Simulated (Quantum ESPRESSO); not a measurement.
# HfPbO3 (Pm-3m): zone-centre phonons

Aim: the zone-centre modes of HfPbO3 (Pm-3m).

Main program and level: Quantum ESPRESSO 7.5; DFT LDA, scalar-relativistic, plane waves, PseudoDojo norm-conserving pseudopotentials.

## Step 1: Starting point

Symmetry: Pm-3m, No. 221, cubic system. The conventional cell has a = 4.155 Å, b = 4.155 Å, c = 4.155 Å, α = 90.00°, β = 90.00°, γ = 90.00°. Nearest to Hf lie 6 O at 2.08 Å. Pb has 12 O at 2.94 Å nearest. O has 2 Hf at 2.08 Å nearest. Farther neighbours and most contacts between anions are not listed.

Coordinates:

```cif
data_structure
_symmetry_space_group_name_H-M 'Pm-3m'
_symmetry_Int_Tables_number 221
_cell_length_a 4.1555
_cell_length_b 4.1555
_cell_length_c 4.1555
_cell_angle_alpha 90.000
_cell_angle_beta 90.000
_cell_angle_gamma 90.000
_cell_volume 71.76
loop_
_atom_site_label
_atom_site_type_symbol
_atom_site_symmetry_multiplicity
_atom_site_Wyckoff_symbol
_atom_site_fract_x
_atom_site_fract_y
_atom_site_fract_z
_atom_site_occupancy
Hf1 Hf 1 b 0.50000 0.50000 0.50000 1
Pb1 Pb 1 a 0.00000 0.00000 0.00000 1
O1 O 3 c 0.00000 0.50000 0.50000 1
```

## Step 2: A probe with smearing

A cheap run with smearing and empty bands tells whether the crystal has a gap, which decides between fixed occupations and smearing later on.

Input file probe.in:

```
&control
   calculation = 'scf'
   prefix = 'x'
   outdir = './tmp'
   pseudo_dir = './pseudo'
   tprnfor = .true.
   tstress = .true.
   verbosity = 'high'
/
&system
   ibrav = 1
   celldm(1) = 7.85272101
   nat = 5
   ntyp = 3
   ecutwfc = 92.0
   occupations = 'smearing'
   smearing = 'gaussian'
   degauss = 0.01
/
&electrons
   conv_thr = 1.0d-07
   mixing_beta = 0.7
   electron_maxstep = 100
/
ATOMIC_SPECIES
 Hf    178.4900  Hf.upf
 Pb    207.2000  Pb.upf
 O      15.9990  O.upf
ATOMIC_POSITIONS crystal
 Hf     0.500000000   0.500000000   0.500000000
 Pb     0.000000000   0.000000000   0.000000000
 O      0.000000000   0.500000000   0.500000000
 O      0.500000000   0.000000000   0.500000000
 O      0.500000000   0.500000000   0.000000000
K_POINTS automatic
 4 4 4 0 0 0
```

The run is started by

```
> OMP_NUM_THREADS=1 mpirun -n 4 pw.x -nk 4 -in probe.in > probe.out
```

The program printed:

```text
[banners, grids, parts of the stress and lines that vanish by symmetry left out]
Program PWSCF v.7.5
     bravais-lattice index     =            1
     lattice parameter (alat)  =       7.8527  a.u.
[...]
kinetic-energy cutoff     =      92.0000  Ry
     charge density cutoff     =     368.0000  Ry
     scf convergence threshold =      1.0E-07
[...]
Exchange-correlation= SLA  PW   NOGX NOGC
                           (   1   4   0   0   0   0   0)
[...]
48 Sym. Ops., with inversion, found
[...]
(     0          1          0      )
                  (     0          0          1      )
[...]
(  0.0000000  1.0000000  0.0000000 )
                  (  0.0000000  0.0000000  1.0000000 )
[...]
(     0         -1          0      )
                  (     0          0          1      )
[...]
( -1.0000000  0.0000000  0.0000000 )
                  (  0.0000000  1.0000000  0.0000000 )
[...]
number of k points=    10  Gaussian smearing, width (Ry)=  0.0100
[...]
End of self-consistent calculation
[...]
the Fermi energy is    10.8679 ev
!    total energy              =    -352.93674294 Ry
[...]
convergence has been achieved in  11 iterations
[...]
atom    1 type  1   force =     0.00000000    0.00000000    0.00000000
     atom    2 type  2   force =     0.00000000    0.00000000    0.00000000
     atom    3 type  3   force =     0.00000000    0.00000000    0.00000000
     atom    4 type  3   force =     0.00000000    0.00000000    0.00000000
     atom    5 type  3   force =     0.00000000    0.00000000    0.00000000
[...]
Total force =     0.000000     Total SCF correction =     0.000000
[...]
total   stress  (Ry/bohr**3)                   (kbar)     P=     -112.90
[...]
XML data file, charge density, pseudopotentials, collected wavefunctions

   JOB DONE.
```

It took 9.3 s on 4 MPI ranks of Arm Neoverse V2, shared host; 37 s of CPU time.

Read from the output:

- volume per atom: 14.35 Å³
- pressure: -11.29 GPa
- gap on the k-mesh: 2.303 eV

A gap of 2.3 eV opens on this mesh, so the crystal is taken as an insulator; the start stands at -11 GPa.

## Step 3: Relaxing the cell and atoms

The relaxation runs at a cutoff a fifth above that of the response, since stress converges more slowly with the basis than frequencies do. Forces and stress are brought to rest with tight thresholds.

Input file relax.in:

```
&control
   calculation = 'vc-relax'
   prefix = 'x'
   outdir = './tmp'
   pseudo_dir = './pseudo'
   tprnfor = .true.
   tstress = .true.
   forc_conv_thr = 2.0d-05
   etot_conv_thr = 1.0d-07
   nstep = 40
/
&system
   ibrav = 1
   celldm(1) = 7.85272101
   nat = 5
   ntyp = 3
   ecutwfc = 110
   occupations = 'fixed'
   nbnd = 24
/
&electrons
   conv_thr = 1.0d-11
   mixing_beta = 0.7
   electron_maxstep = 100
/
&ions
/
&cell
   press_conv_thr = 0.2
/
ATOMIC_SPECIES
 Hf    178.4900  Hf.upf
 Pb    207.2000  Pb.upf
 O      15.9990  O.upf
ATOMIC_POSITIONS crystal
 Hf     0.500000000   0.500000000   0.500000000
 Pb     0.000000000   0.000000000   0.000000000
 O      0.000000000   0.500000000   0.500000000
 O      0.500000000   0.000000000   0.500000000
 O      0.500000000   0.500000000   0.000000000
K_POINTS automatic
 6 6 6 0 0 0
```

The run is started by

```
> OMP_NUM_THREADS=1 mpirun -n 4 pw.x -nk 4 -in relax.in > relax.out
```

The program printed:

```text
[banners, grids, parts of the stress and lines that vanish by symmetry left out]
[banner, memory and clock lines left out]
Program PWSCF v.7.5

[...]
kinetic-energy cutoff     =     110.0000  Ry
     charge density cutoff     =     440.0000  Ry
     scf convergence threshold =      1.0E-11
[...]
energy convergence thresh.=      1.0E-07
     force convergence thresh. =      2.0E-05
     press convergence thresh. =      2.0E-01
     Exchange-correlation= SLA  PW   NOGX NOGC
                           (   1   4   0   0   0   0   0)
[...]
48 Sym. Ops., with inversion, found
[...]
number of k points=    20
[...]
End of self-consistent calculation
[...]
highest occupied, lowest unoccupied level (ev):     9.3402   11.6492
!    total energy              =    -352.93776597 Ry
[...]
convergence has been achieved in  15 iterations
[...]
atom    1 type  1   force =     0.00000000    0.00000000    0.00000000
     atom    2 type  2   force =     0.00000000    0.00000000    0.00000000
     atom    3 type  3   force =     0.00000000    0.00000000    0.00000000
     atom    4 type  3   force =     0.00000000    0.00000000    0.00000000
     atom    5 type  3   force =     0.00000000    0.00000000    0.00000000
     Total force =     0.000000     Total SCF correction =     0.000000
[...]
total   stress  (Ry/bohr**3)                   (kbar)     P=     -113.31
[...]
number of bfgs steps    =   0
[...]
CELL_PARAMETERS (alat=  7.85272101)
[...]
ATOMIC_POSITIONS (crystal)
Hf               0.5000000000        0.5000000000        0.5000000000
Pb               0.0000000000        0.0000000000        0.0000000000
O                0.0000000000        0.5000000000        0.5000000000
O                0.5000000000        0.0000000000        0.5000000000
[...]
New effective cutoffs (rho, wfc):  456.60  114.35
[...]
End of self-consistent calculation
[...]
highest occupied, lowest unoccupied level (ev):    10.2552   12.6622
!    total energy              =    -352.95042262 Ry
[...]
convergence has been achieved in   8 iterations
[...]
atom    1 type  1   force =     0.00000000    0.00000000    0.00000000
     atom    2 type  2   force =     0.00000000    0.00000000    0.00000000
     atom    3 type  3   force =     0.00000000    0.00000000    0.00000000
     atom    4 type  3   force =     0.00000000    0.00000000    0.00000000
     atom    5 type  3   force =     0.00000000    0.00000000    0.00000000
     Total force =     0.000000     Total SCF correction =     0.000000
[...]
total   stress  (Ry/bohr**3)                   (kbar)     P=      -17.14
[...]
number of bfgs steps    =   1
[...]
CELL_PARAMETERS (alat=  7.85272101)
[...]
ATOMIC_POSITIONS (crystal)
[...]
New effective cutoffs (rho, wfc):  459.67  115.12
[...]
End of self-consistent calculation
[...]
highest occupied, lowest unoccupied level (ev):    10.4328   12.8425
!    total energy              =    -352.95065785 Ry
[...]
convergence has been achieved in  11 iterations
[...]
atom    1 type  1   force =     0.00000000    0.00000000    0.00000000
     atom    2 type  2   force =     0.00000000    0.00000000    0.00000000
     atom    3 type  3   force =     0.00000000    0.00000000    0.00000000
     atom    4 type  3   force =     0.00000000    0.00000000    0.00000000
[...]
Total force =     0.000000     Total SCF correction =     0.000000
[...]
total   stress  (Ry/bohr**3)                   (kbar)     P=        2.15
[...]
number of bfgs steps    =   2
[...]
CELL_PARAMETERS (alat=  7.85272101)
[...]
ATOMIC_POSITIONS (crystal)
[...]
New effective cutoffs (rho, wfc):  459.32  115.04
[...]
End of self-consistent calculation
[...]
highest occupied, lowest unoccupied level (ev):    10.4130   12.8224
!    total energy              =    -352.95066149 Ry
[...]
convergence has been achieved in   8 iterations
[...]
Total force =     0.000000     Total SCF correction =     0.000000
[...]
total   stress  (Ry/bohr**3)                   (kbar)     P=       -0.03
[...]
number of bfgs steps    =   3
[...]
small trust_radius: resetting bfgs history
[...]
CELL_PARAMETERS (alat=  7.85272101)
[...]
ATOMIC_POSITIONS (crystal)
[...]
New effective cutoffs (rho, wfc):  459.33  115.04
[...]
End of self-consistent calculation
[...]
highest occupied, lowest unoccupied level (ev):    10.4133   12.8227
!    total energy              =    -352.95066149 Ry
[...]
convergence has been achieved in   4 iterations
[...]
atom    3 type  3   force =     0.00000000    0.00000000    0.00000000
     atom    4 type  3   force =     0.00000000    0.00000000    0.00000000
     atom    5 type  3   force =     0.00000000    0.00000000    0.00000000
     Total force =     0.000000     Total SCF correction =     0.000000
[...]
total   stress  (Ry/bohr**3)                   (kbar)     P=       -0.00
[...]
bfgs converged in   5 scf cycles and   4 bfgs steps
[...]
End of BFGS Geometry Optimization
     Final enthalpy           =    -352.9506614877 Ry
     File ./tmp/x.bfgs deleted, as requested
[...]
CELL_PARAMETERS (alat=  7.85272101)
[...]
ATOMIC_POSITIONS (crystal)
[...]
O                0.5000000000        0.0000000000        0.5000000000
O                0.5000000000        0.5000000000        0.0000000000
[...]
Final scf calculation at the relaxed structure.
[...]
kinetic-energy cutoff     =     110.0000  Ry
     charge density cutoff     =     440.0000  Ry
     scf convergence threshold =      1.0E-13
[...]
press convergence thresh. =      2.0E-01
     Exchange-correlation= SLA  PW   NOGX NOGC
                           (   1   4   0   0   0   0   0)
[...]
48 Sym. Ops., with inversion, found
[...]
number of k points=    20
[...]
c_bands:  1 eigenvalues not converged
[...]
End of self-consistent calculation
[...]
highest occupied, lowest unoccupied level (ev):    10.4133   12.8227
!    total energy              =    -352.95065579 Ry
[...]
convergence has been achieved in  19 iterations
[...]
atom    1 type  1   force =     0.00000000    0.00000000    0.00000000
     atom    2 type  2   force =     0.00000000    0.00000000    0.00000000
     atom    3 type  3   force =     0.00000000    0.00000000    0.00000000
     atom    4 type  3   force =     0.00000000    0.00000000    0.00000000
     atom    5 type  3   force =     0.00000000    0.00000000    0.00000000
     Total force =     0.000000     Total SCF correction =     0.000000
[...]
total   stress  (Ry/bohr**3)                   (kbar)     P=       -0.00
[...]
XML data file, charge density, pseudopotentials, collected wavefunctions
```

It took 2.1 min on 4 MPI ranks.

The steps of the relaxation:

```tsv
step	energy less that of the first step (eV)	largest force (eV/Å)	pressure (GPa)	volume (Å³)
1	0.0000	0.0000	-11.33	71.76
2	-0.1722	0.0000	-1.71	67.69
3	-0.1754	0.0000	0.21	67.01
4	-0.1755	0.0000	0.00	67.09
5	-0.1755	0.0000	0.00	67.09
6	-0.1754	0.0000	0.00	67.09
```

```tsv
conventional cell, symmetrised	before	after	change
a (Å)	4.155	4.063	-2.2 %
b (Å)	4.155	4.063	-2.2 %
c (Å)	4.155	4.063	-2.2 %
volume (Å³/atom)	14.35	13.42	-6.5 %
```

Final coordinates:

```xyz
5
Lattice="4.0633 0.0000 0.0000 0.0000 4.0633 0.0000 0.0000 0.0000 4.0633" Properties=species:S:1:pos:R:3 pbc="T T T"
Hf    2.0317    2.0317    2.0317
Pb    0.0000    0.0000    0.0000
O     0.0000    2.0317    2.0317
O     2.0317    0.0000    2.0317
O     2.0317    2.0317    0.0000
```

The last row of the table of steps is pw.x's closing run on a basis chosen anew for the final cell, so its energy can jump.

This step gave:

* volume per atom: 13.42 Å³
* pressure: 0 GPa
* gap on the k-mesh: 2.409 eV

The volume changes by -6.5 % from the cell with which this run began.

## Step 4: Ground state

The response is built on this ground state, so it is converged far tighter than an energy would need. With a gap, occupations are fixed, which also allows the response to an electric field.

Input file scf.in:

```
&control
   calculation = 'scf'
   prefix = 'x'
   outdir = './tmp'
   pseudo_dir = './pseudo'
   tprnfor = .true.
   tstress = .true.
/
&system
   ibrav = 1
   celldm(1) = 7.67856872
   nat = 5
   ntyp = 3
   ecutwfc = 92.0
   occupations = 'fixed'
   nbnd = 24
/
&electrons
   conv_thr = 1.0d-12
   mixing_beta = 0.7
   electron_maxstep = 100
/
ATOMIC_SPECIES
 Hf    178.4900  Hf.upf
 Pb    207.2000  Pb.upf
 O      15.9990  O.upf
ATOMIC_POSITIONS crystal
 Hf     0.500000000   0.500000000   0.500000000
 Pb     0.000000000   0.000000000   0.000000000
 O      0.000000000   0.500000000   0.500000000
 O      0.500000000   0.000000000   0.500000000
 O      0.500000000   0.500000000   0.000000000
K_POINTS automatic
 8 8 8 0 0 0
```

The run is started by

```
> OMP_NUM_THREADS=1 mpirun -n 4 pw.x -nk 4 -in scf.in > scf.out
```

The program printed:

```text
[banners, grids, parts of the stress and lines that vanish by symmetry left out]
[banner, memory and clock lines left out]
Program PWSCF v.7.5

[...]
kinetic-energy cutoff     =      92.0000  Ry
     charge density cutoff     =     368.0000  Ry
     scf convergence threshold =      1.0E-12
[...]
Exchange-correlation= SLA  PW   NOGX NOGC
                           (   1   4   0   0   0   0   0)
[...]
48 Sym. Ops., with inversion, found
[...]
number of k points=    35
[...]
End of self-consistent calculation
[...]
highest occupied, lowest unoccupied level (ev):    10.4131   12.8227
!    total energy              =    -352.95065199 Ry
[...]
convergence has been achieved in  20 iterations
[...]
atom    1 type  1   force =     0.00000000    0.00000000    0.00000000
     atom    2 type  2   force =     0.00000000    0.00000000    0.00000000
     atom    3 type  3   force =     0.00000000    0.00000000    0.00000000
     atom    4 type  3   force =     0.00000000    0.00000000    0.00000000
     atom    5 type  3   force =     0.00000000    0.00000000    0.00000000
     Total force =     0.000000     Total SCF correction =     0.000000
[...]
total   stress  (Ry/bohr**3)                   (kbar)     P=       -0.04
[...]
XML data file, charge density, pseudopotentials, collected wavefunctions
```

Elapsed: 42 s, on 4 MPI ranks.

Read from the output:

- pressure: -0.004 GPa
- gap on the k-mesh: 2.410 eV

The cell stands at -0.004 GPa, close enough for phonons.

(Part 1 of 3 ends here.)

[Host names and launcher messages were left out of these logs when they were recorded.]

[Logs are printed without paths, hosts, clocks, repeated set-up lines and the standing remarks that a program may print on its own settings, such as how far it seeks lower states.]

[Hosts, paths, dates, database ids (printed as entryN), source tags and the programs' standing remarks are cut or masked in the printed files.]
